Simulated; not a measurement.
Computed results, one entry a study.

### KSnCl3 (model cell, started as cubic perovskite with Sn in the octahedra): from the cell to its phonons

It takes space group Pm-3m (No. 221, cubic). The conventional cell has a = 5.482 Å, b = 5.482 Å, c = 5.482 Å, α = 90.00°, β = 90.00°, γ = 90.00°. Nearest to K lie 12 Cl at 3.88 Å. Sn has 6 Cl at 2.74 Å nearest. Cl has 2 Sn at 2.74 Å and 4 K at 3.88 Å nearest. Farther neighbours and most contacts between anions are not listed.

| Quantity | Value |
| --- | --- |
| method | DFT PBEsol, scalar-relativistic, plane waves, PAW; PAW set soft_1 |
| program | unnamed code |
| settings of one run | cutoff 420 eV, 12×12×12 k-mesh, 2×2×2 q-mesh, fixed occupations, PAW set soft 1 |
| cost | 7 runs, 23 min in all on 4 threads of Arm Neoverse V1, shared host (the runs of this entry) |
| notes | The structure was built from a prototype and need not be the compound’s stable phase. The program’s warnings: vibrations at or below zero. Spin-orbit coupling is left out, which can matter for the heavy elements here. The PAW files were made for PBE and serve the other functionals too. The starting cell was built on a prototype and not taken from a measurement, so the phase need not exist. With the macroscopic field of the longitudinal modes the top of the zone-centre spectrum lies at 229 cm⁻¹, against 93 cm⁻¹ without it. With the field response the log warns that the k mesh is coarse for the force constants too, so the frequencies may not be converged. These are harmonic frequencies at zero temperature: anharmonic shifts, linewidths and thermal expansion are left out. |
| space group after relaxation (within 0.01 Å) | Pm-3m |
| volume per atom | 32.9 Å³ |
| gap on the k-mesh | 0.504 eV |
| highest optical mode at the zone centre (no LO-TO term) | 93.4 cm⁻¹ |
| top of the zone-centre spectrum with the field | 229 cm⁻¹ |
| lowest optical zone-centre mode | -61.3 cm⁻¹ |
| mean high-frequency dielectric constant | 6.06 |
| largest Born charge (third of the trace) | 4.60 e |
| lowest mode on the q mesh (acoustic modes at Γ apart) | -61.3 cm⁻¹ |
| highest frequency on the path or at a solved wavevector | 251 cm⁻¹ |
| imaginary modes on the 2×2×2 q mesh | yes |

Modes are clearly imaginary (beyond 10i cm⁻¹) at 4 of the 4 irreducible wavevectors, most at Γ (61.3i cm⁻¹), so this structure is not a minimum of the energy. Without the field, the optical modes at Γ span -61 to 93 cm⁻¹ (negative means imaginary).

[Hosts, paths, dates, database ids (printed as entryN), source tags and the programs' standing remarks are cut or masked in the printed files.]
